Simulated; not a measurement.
# 2H-MoS2 bilayer (2H stacking) in a perpendicular field, part 3 of 4

Aim: how the 2H-MoS2 bilayer (2H stacking) screens a field along its normal, and what the field does to its bands. A positive field points along +c.

Plane-wave DFT, PBE-D3(BJ), built-in PAW (the session's first sound run).

So far, gap on the k-mesh (eV): step 3 (single point, field 0) 1.21; step 5 (field -0.03 V/Å) 1.21; step 6 (field 0.15 V/Å) 1.20; step 7 (field 0.25 V/Å) 1.17; step 8 (field -0.25 V/Å) 1.17.

### Step 9. Response, atoms held

This step: plane-wave DFT, PBE-D3(BJ), built-in PAW; response to a field along the normal, atoms held.

The dipoles give the slope, and the difference of two potentials shows where the field is screened.

Numbers from this step:

```yaml
equivalent_conductor_thickness_p_eps_0ae: 10.32 Å
distance_between_the_outer_atoms: 9.195 Å
```

The dipole of the cell by applied field:

| applied field (V/Å) | dipole of the cell (e·Å) |
| --- | --- |
| -0.250 | -0.123 |
| -0.030 | -0.0147 |
| 0.000 | 2.9e-6 |
| 0.030 | 0.0147 |
| 0.150 | 0.0736 |
| 0.250 | 0.123 |

Local field over the applied field, running mean. From the potentials at -0.03 and 0.03 V/Å; running mean over 2.5 Å. Table of local field over applied field by z:

| z (Å) | local field over applied field |
| --- | --- |
| 4.5 | 0.999 |
| 5.0 | 0.997 |
| 5.5 | 0.990 |
| 6.0 | 0.971 |
| 6.5 | 0.923 |
| 7.0 | 0.821 |
| 7.5 | 0.667 |
| 8.0 | 0.493 |
| 8.5 | 0.317 |
| 9.0 | 0.173 |
| 9.5 | 0.0866 |
| 10.0 | 0.0513 |
| 10.5 | 0.0362 |
| 11.0 | 0.0436 |
| 11.5 | 0.0646 |
| 12.0 | 0.112 |
| 12.5 | 0.186 |
| 13.0 | 0.253 |
| 13.5 | 0.279 |
| 14.0 | 0.269 |
| 14.5 | 0.216 |
| 15.0 | 0.139 |
| 15.5 | 0.0788 |
| 16.0 | 0.0501 |
| 16.5 | 0.0366 |
| 17.0 | 0.0433 |
| 17.5 | 0.0690 |
| 18.0 | 0.132 |
| 18.5 | 0.255 |
| 19.0 | 0.423 |
| 19.5 | 0.601 |
| 20.0 | 0.765 |
| 20.5 | 0.891 |
| 21.0 | 0.957 |
| 21.5 | 0.985 |
| 22.0 | 0.995 |
| 22.5 | 0.998 |
| 23.0 | 0.999 |

Electrons, planar mean, per unit field. The induced electron density by z:

| z (Å) | induced electron density (e/Å³ per V/Å) |
| --- | --- |
| 4.5 | 4.3e-6 |
| 5.0 | 1.4e-5 |
| 5.5 | 4.3e-5 |
| 6.0 | 1.3e-4 |
| 6.5 | 3.7e-4 |
| 7.0 | 1.0e-3 |
| 7.5 | 0.00232 |
| 8.0 | 0.00361 |
| 8.5 | 0.00204 |
| 9.0 | 9.7e-4 |
| 9.5 | 3.7e-4 |
| 10.0 | -4.5e-4 |
| 10.5 | 6.8e-5 |
| 11.0 | 2.4e-4 |
| 11.5 | 4.8e-5 |
| 12.0 | -8.2e-4 |
| 12.5 | -0.00110 |
| 13.0 | -0.00207 |
| 13.5 | -4.6e-4 |
| 14.0 | 0.00171 |
| 14.5 | 0.00167 |
| 15.0 | 7.7e-4 |
| 15.5 | 4.2e-4 |
| 16.0 | -3.4e-4 |
| 16.5 | -1.9e-4 |
| 17.0 | 2.9e-4 |
| 17.5 | 1.9e-4 |
| 18.0 | -0.00105 |
| 18.5 | -0.00119 |
| 19.0 | -0.00342 |
| 19.5 | -0.00297 |
| 20.0 | -0.00142 |
| 20.5 | -5.5e-4 |
| 21.0 | -2.0e-4 |
| 21.5 | -6.7e-5 |
| 22.0 | -2.2e-5 |
| 22.5 | -6.8e-6 |
| 23.0 | -2.1e-6 |

The smaller of the gaps on the path and on the k-mesh, counted as 0 under 0.03 eV. Gap against applied field:

| applied field (V/Å) | gap (eV) |
| --- | --- |
| -0.250 | 1.17 |
| -0.030 | 1.21 |
| 0.000 | 1.21 |
| 0.030 | 1.21 |
| 0.150 | 1.20 |
| 0.250 | 1.17 |

By hand: between -0.03 and 0.03 V/Å the dipole changes by 0.02943 e·Å, a slope of 0.4904 e·Å²/V. A perfect conductor of thickness t has p = ε₀AEt, so t = 180.95 × 0.4904 / 8.603 = 10.32 Å (e/ε₀ = 180.95 V·Å, A in Å²).

The induced dipole is that of a conductor 10.32 Å thick.

### Step 10. Field on, atoms free, field 0.1 V/Å

This step: plane-wave DFT, PBE-D3(BJ), built-in PAW.

Now the atoms may follow the field. A weak field makes forces of meV/Å to tens of meV/Å, so the force tolerance is set well below the usual one.

Contents of input.yaml:

```yaml
crystal:
  lattice:
    - [3.1517588225, 0.0, 0.0]
    - [-1.5758794113, 2.7295032069, 0.0]
    - [0.0, 0.0, 27.1947968661]
  atoms:
    - { symbol: S, position: [0.3333333333, 0.6666666667, 0.3309456601] }
    - { symbol: Mo, position: [0.0, 0.0, 0.3885882501] }
    - { symbol: S, position: [0.3333333333, 0.6666666667, 0.4461746518] }
    - { symbol: S, position: [0.0, 0.0, 0.5538253482] }
    - { symbol: Mo, position: [0.3333333333, 0.6666666667, 0.6114117499] }
    - { symbol: S, position: [0.0, 0.0, 0.6690543399] }
kpoints:
  mp_grid: { grid: [12, 12, 1] }
hamiltonian:
  xc: pbe
  dispersion: d3bj
scf:
  occupations: { method: fermi_dirac, width: 0.02585 }
  convergence: { dr2_threshold: 1.0e-10 }
efield:
  axis: 3
  dipole_correction: true
  ramp_position: 0.97
  ramp_width: 0.06
  amplitude: 0.1
relax:
  f_tol: 0.001
  max_steps: 60
output:
  write_potential: true
  write_density: true
  volumetric_format: npy
```

On the command line:

```bash
dft run input.yaml --threads 4 --pin off --max-ram 6144MiB --backend cpu --events-out ev --progress --plain --runs-dir out
```

Numbers of over 12 decimals in the logs are rounded to 6 here.

Output:

```text
[...]
Crystal: 6 atoms, lattice volume = 233.950 Å³
Basis set: ecut = 420 eV, 4531 PW (Γ), exchange–correlation on 48×48×384 points (8 copies of the dense FFT grid, shifted against one another)
Bands: 32, of which v1, the nominal top of the filled ones, is band 26 counted from 1 (25 counted from 0)
Symmetry: 6 space group operations
k-points: 19 of 144 (time reversal used)
[...]
SCF iter   1: F=—  HF=-13530.659591 eV  |F-HF|=—  |Δ(HF+E_count)|=         —  Δρ=5.96e-2  dr2=1.26e1  ethr=3.10e-3  p=0.054 e·Å  D=4.21e-2 V/Å  ΔV_dip=-1.15 eV  dr2_dipole=5.50e-4  V_vac-E_F(+/−)=5.83/4.50 eV  ⟨swp⟩=10.3  Hψ=3458  notcnv=0
[...]
SCF iter  15: F=-13527.804011 eV  HF=-13527.804011 eV  |F-HF|=3.27e-11  |Δ(HF+E_count)|=  1.82e-12  Δρ=5.57e-8  dr2=1.67e-11  ethr=1.00e-12  p=0.049 e·Å  D=3.79e-2 V/Å  ΔV_dip=-1.03 eV  dr2_dipole=3.66e-13  V_vac-E_F(+/−)=5.54/4.10 eV  ⟨swp⟩=7.3  Hψ=3167  notcnv=0
SCF 1 converged in 15 iterations: F = -13527.804011 eV  dr2 = 1.67e-11
[...]
relax step   1: F+E_penalty+E_count = -13527.80401063 eV  Δ(F+E_penalty+E_count) = +0.000e0 eV  max|allowed force component| = 9.068e-3 eV/Å  Δτ_max = 0.0000 Å  (15 SCF iters, accepted)
[...]
SCF iter   9: F=-13527.804012 eV  HF=-13527.804012 eV  |F-HF|=4.00e-11  |Δ(HF+E_count)|=  4.55e-11  Δρ=3.08e-8  dr2=4.13e-12  ethr=1.00e-12  p=0.049 e·Å  D=3.80e-2 V/Å  ΔV_dip=-1.03 eV  dr2_dipole=1.10e-13  V_vac-E_F(+/−)=5.54/4.10 eV  ⟨swp⟩=7.2  Hψ=3214  notcnv=0
SCF 2 converged in 9 iterations: F = -13527.804012 eV  dr2 = 4.13e-12
relax step   2: F+E_penalty+E_count = -13527.80401229 eV  Δ(F+E_penalty+E_count) = -1.662e-6 eV  max|allowed force component| = 1.985e-3 eV/Å  Δτ_max = 0.0014 Å  (9 SCF iters, accepted)
SCF iter   1: F=—  HF=-13527.804127 eV  |F-HF|=—  |Δ(HF+E_count)|=         —  Δρ=1.01e-4  dr2=1.70e-5  ethr=3.40e-7  p=0.049 e·Å  D=3.80e-2 V/Å  ΔV_dip=-1.03 eV  dr2_dipole=1.40e-9  V_vac-E_F(+/−)=5.54/4.10 eV  ⟨swp⟩=2.0  Hψ=1254  notcnv=0  defer=23
[...]
SCF iter   8: F=-13527.804013 eV  HF=-13527.804013 eV  |F-HF|=2.18e-11  |Δ(HF+E_count)|=  3.64e-12  Δρ=4.71e-8  dr2=1.37e-11  ethr=1.00e-12  p=0.049 e·Å  D=3.80e-2 V/Å  ΔV_dip=-1.03 eV  dr2_dipole=2.74e-13  V_vac-E_F(+/−)=5.54/4.10 eV  ⟨swp⟩=7.9  Hψ=3377  notcnv=0
SCF 3 converged in 8 iterations: F = -13527.804013 eV  dr2 = 1.37e-11
relax step   3: F+E_penalty+E_count = -13527.80401309 eV  Δ(F+E_penalty+E_count) = -7.954e-7 eV  max|allowed force component| = 9.855e-4 eV/Å  Δτ_max = 0.0011 Å  (8 SCF iters, accepted)
[...]
the band table was solved once a step of the walk had ended and its energy, with any forces and stress, was formed, with the checks that follow a solve (3286 applications of the Hamiltonian). They found nothing against the state; the energy, forces and stress were not computed again (output.eigenvalues in the input reference)
SCF converged after 8 iterations
Free energy (F): -13527.804013 eV
[...]
Internal energy: -13527.804013 eV  (E = F + TS)
E sigma→0 (E₀):  -13527.804013 eV
Fermi energy:    2.550462 eV
Dipole field:    D = 0.037980 V/Å  (p = 0.049104 e·Å, saw-weighted, corrected)
Work function:   not extracted (applied field tilts the vacuum); planar V_es + V_field profile in the machine report
[...]
--- Forces (eV/Å), atoms counted from 1 ---
  atom   1  S     -0.00000000    -0.00000000    -0.00037159
  atom   2  Mo     0.00000000     0.00000000     0.00097744
  atom   3  S      0.00000000    -0.00000000    -0.00032097
  atom   4  S      0.00000000     0.00000000    -0.00095619
  atom   5  Mo    -0.00000000     0.00000000     0.00098584
  atom   6  S      0.00000000     0.00000000    -0.00031259
  max |Σ_I F_I| component: 1.95e-6 eV/Å
--- Band table (eV; the first three rows and the last of 19) ---
  k-point 0: bands = [... 22 lower, 0.0629, 0.1875, 1.2059, 1.9720, 4.2588, 4.2588, 4.3438, 4.3438, ... 2 higher]
  k-point 1: bands = [... 22 lower, 0.1568, 0.5475, 1.1918, 1.8201, 4.1339, 4.2210, 4.2442, 4.3326, ... 2 higher]
  k-point 2: bands = [... 22 lower, 0.1819, 0.6010, 1.0508, 1.3319, 3.7108, 3.9437, 4.0607, 4.0882, ... 2 higher]
  k-point 18: bands = [... 22 lower, -0.7099, -0.6399, 1.3965, 1.5280, 3.2122, 3.2976, 4.1809, 4.7767, ... 2 higher]
--- Relaxed structure (3 steps of the walk, 3 accepted, 0 SCFs on fresh bases) ---
  F+E_penalty+E_count = -13527.80401309 eV   max|allowed force component| = 9.855e-4 eV/Å
  atoms:
    - { symbol: S, position: [0.333333, 0.666667, 0.330950] }
    - { symbol: Mo, position: [0, -2.775557561562893e-17, 0.388584] }
    - { symbol: S, position: [0.333333, 0.666667, 0.446182] }
    - { symbol: S, position: [0, -2.7755575615628895e-17, 0.553829] }
    - { symbol: Mo, position: [0.333333, 0.666667, 0.611401] }
    - { symbol: S, position: [0, -2.775557561562891e-17, 0.669054] }
```

It took 12 s on 4 threads of Arm Neoverse V2, shared host; peak memory 0.53 GiB.

Hardly anything moved in the relaxation; the energy changed by under 0.2 meV an atom.

Numbers from this step:

| Item | Value |
| --- | --- |
| gap on the k-mesh | 1.205 eV |
| dipole along the normal | 0.04910 e·Å |

The relaxation took 3 steps and lowered the energy by 2.5e-6 eV; the largest force on the free atoms ends at 9.9e-4 eV/Å.

The dipole is 0.0491 e·Å, and the gap on the mesh 1.205 eV.

### Step 11. Field on, atoms free, field -0.1 V/Å

The opposite sign, again from the field-free geometry; the difference of the two cancels what relaxes without a field.

input.yaml: that of step 10 with these lines changed.

```diff
@@ -25,3 +25,3 @@
   ramp_width: 0.06
-  amplitude: 0.1
+  amplitude: -0.1
 relax:
```

Output:

```text
[...]
Crystal: 6 atoms, lattice volume = 233.950 Å³
Basis set: ecut = 420 eV, 4531 PW (Γ), exchange–correlation on 48×48×384 points (8 copies of the dense FFT grid, shifted against one another)
Bands: 32, of which v1, the nominal top of the filled ones, is band 26 counted from 1 (25 counted from 0)
Symmetry: 6 space group operations
k-points: 19 of 144 (time reversal used)
[...]
F+E_penalty+E_count = -13527.80401309 eV   max|allowed force component| = 9.886e-4 eV/Å
  atoms:
    - { symbol: S, position: [0.333333, 0.666667, 0.330946] }
    - { symbol: Mo, position: [0, -2.775557561562888e-17, 0.388599] }
    - { symbol: S, position: [0.333333, 0.666667, 0.446171] }
    - { symbol: S, position: [0, -2.775557561562894e-17, 0.553818] }
    - { symbol: Mo, position: [0.333333, 0.666667, 0.611417] }
    - { symbol: S, position: [0, -2.7755575615628926e-17, 0.669050] }
[key lines of the parts left out:]
SCF converged after 8 iterations
Free energy (F): -13527.804013 eV
Fermi energy:    2.550461 eV
Dipole field:    D = -0.037980 V/Å  (p = -0.049104 e·Å, saw-weighted, corrected)
```

Run time: 12 s. Hardware: 4 threads; peak memory 0.53 GiB; 45 s of CPU time.

No atom moved by 0.005 Å in the relaxation.

This step gave:

* dipole along the normal: -0.04910 e·Å

The relaxation took 3 steps and lowered the energy by 2.5e-6 eV; the largest force on the free atoms ends at 9.9e-4 eV/Å.

The dipole is -0.0491 e·Å, and the gap on the mesh 1.205 eV.

### Step 12. Response, atoms relaxed

This step: plane-wave DFT, PBE-D3(BJ), built-in PAW; response to a field along the normal, atoms relaxed.

The same analysis on the two relaxed runs holds the ionic part too; their mesh is coarser, so small differences from the held value can come from that.

This step gave:

```
equivalent conductor thickness p/(ε₀AE) : 10.33 Å
```

The dipole of the cell by applied field:

| applied field (V/Å) | dipole of the cell (e·Å) |
| --- | --- |
| -0.1000 | -0.0491 |
| 0.1000 | 0.0491 |

Local field over the applied field, running mean. From the potentials at -0.1 and 0.1 V/Å; running mean over 2.5 Å. Table of local field over applied field by z:

z (Å), local field over applied field and a bar:
```
      4.5      0.999 ##############################
      5.0      0.997 ##############################
      5.5      0.990 ##############################
      6.0      0.971 #############################
      6.5      0.924 ############################
      7.0      0.824 ########################
      7.5      0.667 ###################
      8.0      0.486 ##############
      8.5      0.295 ########
      9.0      0.155 ###
      9.5      0.094 #
     10.0      0.077 #
     10.5      0.055 
     11.0      0.064 
     11.5      0.071 #
     12.0      0.098 #
     12.5      0.159 ###
     13.0      0.245 ######
     13.5      0.280 #######
     14.0      0.269 #######
     14.5      0.192 ####
     15.0      0.117 ##
     15.5      0.078 #
     16.0      0.069 
     16.5      0.054 
     17.0      0.070 
     17.5      0.085 #
     18.0      0.123 ##
     18.5      0.231 ######
     19.0      0.412 ###########
     19.5      0.598 #################
     20.0      0.768 #######################
     20.5      0.892 ###########################
     21.0      0.957 #############################
     21.5      0.985 ##############################
     22.0      0.995 ##############################
     22.5      0.998 ##############################
     23.0      0.999 ##############################
```

Electrons, planar mean, per unit field. Induced electron density against z:

| z (Å) | induced electron density (e/Å³ per V/Å) |
| --- | --- |
| 4.5 | 4.4e-6 |
| 5.0 | 1.4e-5 |
| 5.5 | 4.4e-5 |
| 6.0 | 1.3e-4 |
| 6.5 | 3.7e-4 |
| 7.0 | 9.9e-4 |
| 7.5 | 0.00228 |
| 8.0 | 0.00342 |
| 8.5 | 0.00186 |
| 9.0 | 0.00115 |
| 9.5 | 0.00140 |
| 10.0 | 0.00322 |
| 10.5 | 7.7e-4 |
| 11.0 | -0.00375 |
| 11.5 | -0.00194 |
| 12.0 | -0.00109 |
| 12.5 | -8.5e-4 |
| 13.0 | -0.00146 |
| 13.5 | -3.8e-4 |
| 14.0 | 0.00133 |
| 14.5 | 0.00108 |
| 15.0 | 8.7e-4 |
| 15.5 | 0.00156 |
| 16.0 | 0.00353 |
| 16.5 | 0.00127 |
| 17.0 | -0.00332 |
| 17.5 | -0.00169 |
| 18.0 | -0.00142 |
| 18.5 | -0.00118 |
| 19.0 | -0.00317 |
| 19.5 | -0.00289 |
| 20.0 | -0.00140 |
| 20.5 | -5.5e-4 |
| 21.0 | -2.0e-4 |
| 21.5 | -6.7e-5 |
| 22.0 | -2.2e-5 |
| 22.5 | -6.8e-6 |
| 23.0 | -2.2e-6 |

The induced dipole is that of a conductor 10.33 Å thick.

### Step 13. With spin-orbit coupling, k-mesh 12×12×1

This step: plane-wave DFT, PBE, fully relativistic PAW with spin-orbit coupling.

Heavy atoms split their bands by spin-orbit coupling, so this run uses fully relativistic files and two-component states.

input.yaml, the sections that differ from step 11:

```yaml
kpoints:
  mp_grid: { grid: [12, 12, 1] }
  band_path: { path: [[0, 0, 0], [0.12, 0, 0]], npoints: 24 }
hamiltonian:
  xc: pbe
  pseudopotentials: { kind: paw_fr }
magnetization:
  noncollinear: true
  spin_orbit: true
scf:
  occupations: { method: fermi_dirac, width: 0.02585 }
  convergence: { dr2_threshold: 1.0e-09 }
efield:
  axis: 3
  dipole_correction: true
  ramp_position: 0.97
  ramp_width: 0.06
  amplitude: 0
# crystal, output: as in step 11
# relax: removed
```

Output:

```text
[...]
non-collinear run that drives no moment, with spin-orbit: no starting moment large enough to seed its density (crystal.atoms[].spin), no starting occupations that ask for one, no magnetisation constraint and no magnetic field, so the semilocal B_xc is pinned to zero
Crystal: 6 atoms, lattice volume = 233.950 Å³
Basis set: ecut = 420 eV, 4531 PW (Γ)
Bands: 64, of which v1, the nominal top of the filled ones, is band 52 counted from 1 (51 counted from 0)
Symmetry: 6 space group operations + 6 with time reversal
k-points: 19 of 144 (time reversal used)
Projection manifold: j_resolved (fully-relativistic pseudo-atomic orbitals)
[...]
SCF iter   1: F=—  HF=-13530.756121 eV  |F-HF|=—  |Δ(HF+E_count)|=         —  Δρ=5.96e-2  dr2=1.26e1  dr2_m=0.00e0 (ungated)  ethr=3.10e-3  |M|=0.00e0 ∫|m|=0.00e0 μB  |m|>n=0.0e0 m-floor=0.0e0 τ_xc=0.0e0  β_m=0.30  p=0.000 e·Å  D=5.97e-14 V/Å  ΔV_dip=-0.00 eV  dr2_dipole=7.26e-7  V_vac-E_F(+/−)=5.19/5.19 eV  ⟨swp⟩=8.1  Hψ=6699  notcnv=0
[...]
spin=Noncollinear: Resta preconditioning applied to the charge; magnetization (m_x, m_y, m_z) channels mix plain (no charge-response kernel on spin).
SCF iter   2: F=—  HF=-13528.314993 eV  |F-HF|=—  |Δ(HF+E_count)|=    2.44e0  Δρ=2.33e-2  dr2=1.45e0  dr2_m=0.00e0 (ungated)  ethr=3.10e-3  |M|=0.00e0 ∫|m|=0.00e0 μB  |m|>n=0.0e0 m-floor=0.0e0 τ_xc=0.0e0  β_m=0.34  p=0.000 e·Å  D=8.39e-5 V/Å  ΔV_dip=-0.00 eV  dr2_dipole=3.68e-7  V_vac-E_F(+/−)=5.76/5.76 eV  ⟨swp⟩=3.0  Hψ=2578  notcnv=0  defer=98
[...]
SCF iter  13: F=-13527.904618 eV  HF=-13527.904618 eV  |F-HF|=9.82e-11  |Δ(HF+E_count)|=   2.14e-9  Δρ=4.28e-7  dr2=7.30e-10  dr2_m=0.00e0 (ungated)  ethr=1.92e-12  |M|=0.00e0 ∫|m|=0.00e0 μB  |m|>n=0.0e0 m-floor=0.0e0 τ_xc=0.0e0  p=0.000 e·Å  D=4.63e-7 V/Å  ΔV_dip=-0.00 eV  dr2_dipole=2.77e-11  V_vac-E_F(+/−)=4.84/4.84 eV  ⟨swp⟩=10.2  Hψ=4930  notcnv=0
SCF 1 converged in 13 iterations: F = -13527.904618 eV  dr2 = 7.30e-10
[...]
SCF converged after 13 iterations
Magnetization: |M| = 0.0000 μB,  M = (+0.0000, +0.0000, +0.0000) μB
Absolute magnetization: 0.0000 μB (∫|m|)
  site 0: m = (+0.0000, +0.0000, +0.0000) μB, |m| = 0.0000 μB  (R = 0.99 Å)
  site 1: m = (+0.0000, +0.0000, +0.0000) μB, |m| = 0.0000 μB  (R = 0.99 Å)
  site 2: m = (+0.0000, +0.0000, +0.0000) μB, |m| = 0.0000 μB  (R = 0.99 Å)
  site 3: m = (+0.0000, +0.0000, +0.0000) μB, |m| = 0.0000 μB  (R = 0.99 Å)
  site 4: m = (+0.0000, +0.0000, +0.0000) μB, |m| = 0.0000 μB  (R = 0.99 Å)
  site 5: m = (+0.0000, +0.0000, +0.0000) μB, |m| = 0.0000 μB  (R = 0.99 Å)
Free energy (F): -13527.904618 eV
[...]
Internal energy: -13527.904618 eV  (E = F + TS)
E sigma→0 (E₀):  -13527.904618 eV
Fermi energy:    2.553268 eV
Dipole field:    D = -0.000006 V/Å  (p = -0.000008 e·Å, saw-weighted, corrected)
Work function:   Φ+ = 4.8419 eV   Φ− = 4.8417 eV
[...]
--- Band table (eV; the first three rows and the last of 19) ---
  k-point 0: bands = [... 48 lower, 1.2132, 1.2132, 1.9744, 1.9744, 4.2502, 4.2502, 4.2729, 4.2729, ... 8 higher]
  k-point 1: bands = [... 48 lower, 1.1983, 1.1983, 1.8217, 1.8217, 4.1628, 4.1628, 4.1786, 4.1786, ... 8 higher]
  k-point 2: bands = [... 48 lower, 1.0583, 1.0583, 1.3301, 1.3301, 3.7165, 3.7165, 3.9390, 3.9391, ... 8 higher]
  k-point 18: bands = [... 48 lower, 1.3760, 1.3761, 1.5530, 1.5531, 3.2526, 3.2527, 3.2549, 3.2549, ... 8 higher]
```

Elapsed: 56 s, on 4 threads; peak memory 1.6 GiB.

This step gave:

| Property | Result |
| --- | --- |
| dipole along the normal | -7.86e-6 e·Å |
| gap along the path | 2.033 eV |
| smallest direct gap along the path | 2.276 eV |
| ionisation energy, upper face | 5.421 eV |
| electron affinity, upper face | 4.216 eV |
| gap, the smaller of path and mesh | 1.205 eV |

Electronic bands along the path, in eV, zero at the Fermi level of the run, which the smearing sets inside the gap:

| point | band 49 | band 50 | band 51 | band 52 | band 53 | band 54 | band 55 | band 56 |
| --- | --- | --- | --- | --- | --- | --- | --- | --- |
| Γ | -1.34 | -1.34 | -0.58 | -0.58 | 1.70 | 1.70 | 1.72 | 1.72 |
| halfway | -1.35 | -1.35 | -0.66 | -0.66 | 1.66 | 1.66 | 1.67 | 1.67 |
| end | -1.39 | -1.39 | -0.91 | -0.91 | 1.45 | 1.45 | 1.52 | 1.52 |

The gap is 1.20 eV, with the valence edge 5.42 eV and the conduction edge 4.22 eV under the upper vacuum level.

### Step 14. With spin-orbit coupling, k-mesh 12×12×1, field 0.3 V/Å

The same in a field along the normal.

input.yaml: that of step 13 with these lines changed.

```diff
@@ -29,3 +29,3 @@
   ramp_width: 0.06
-  amplitude: 0
+  amplitude: 0.3
 output:
```

Output:

```text
[...]
Crystal: 6 atoms, lattice volume = 233.950 Å³
Basis set: ecut = 420 eV, 4531 PW (Γ)
Bands: 64, of which v1, the nominal top of the filled ones, is band 52 counted from 1 (51 counted from 0)
Symmetry: 6 space group operations + 6 with time reversal
k-points: 19 of 144 (time reversal used)
[...]
k-point 0: bands = [... 48 lower, 1.2034, 1.2034, 1.9887, 1.9887, 4.1299, 4.1299, 4.2087, 4.2087, ... 8 higher]
  k-point 1: bands = [... 48 lower, 1.1844, 1.1976, 1.8378, 1.8390, 4.0247, 4.0361, 4.1573, 4.1659, ... 8 higher]
  k-point 2: bands = [... 48 lower, 1.0263, 1.0375, 1.3689, 1.3694, 3.6458, 3.6655, 3.9146, 3.9313, ... 8 higher]
  k-point 18: bands = [... 48 lower, 1.2532, 1.3863, 1.5369, 1.6700, 3.1205, 3.1228, 3.3790, 3.3812, ... 8 higher]
[key lines of the parts left out:]
SCF converged after 14 iterations
Magnetization: |M| = 0.0000 μB,  M = (+0.0000, +0.0000, +0.0000) μB
Free energy (F): -13527.926694 eV
Fermi energy:    2.534212 eV
Dipole field:    D = 0.113870 V/Å  (p = 0.147222 e·Å, saw-weighted, corrected)
```

Elapsed: 60 s, on 4 threads; peak memory 1.6 GiB.

This step gave:

```yaml
gap_on_the_k_mesh: 1.132 eV
dipole_along_the_normal: 0.1472 e·Å
gap_along_the_path: 1.897 eV
smallest_direct_gap_along_the_path: 2.141 eV
gap_the_smaller_of_path_and_mesh: 1.132 eV
```

The dipole is 0.147 e·Å, and the gap 1.132 eV.

(Continued in part 4 of 4.)

[Logs are printed without paths, hosts, clocks, repeated set-up lines and the standing remarks that a program may print on its own settings, such as how far it seeks lower states.]

[Hosts, paths, dates, database ids (printed as entryN), source tags and the programs' standing remarks are cut or masked in the printed files.]

[Maps of the electrostatic potential energy from the program leave out the sawtooth potential of an applied field or a dipole correction, so their vacuum need not be flat; planar profiles and work functions include it.]
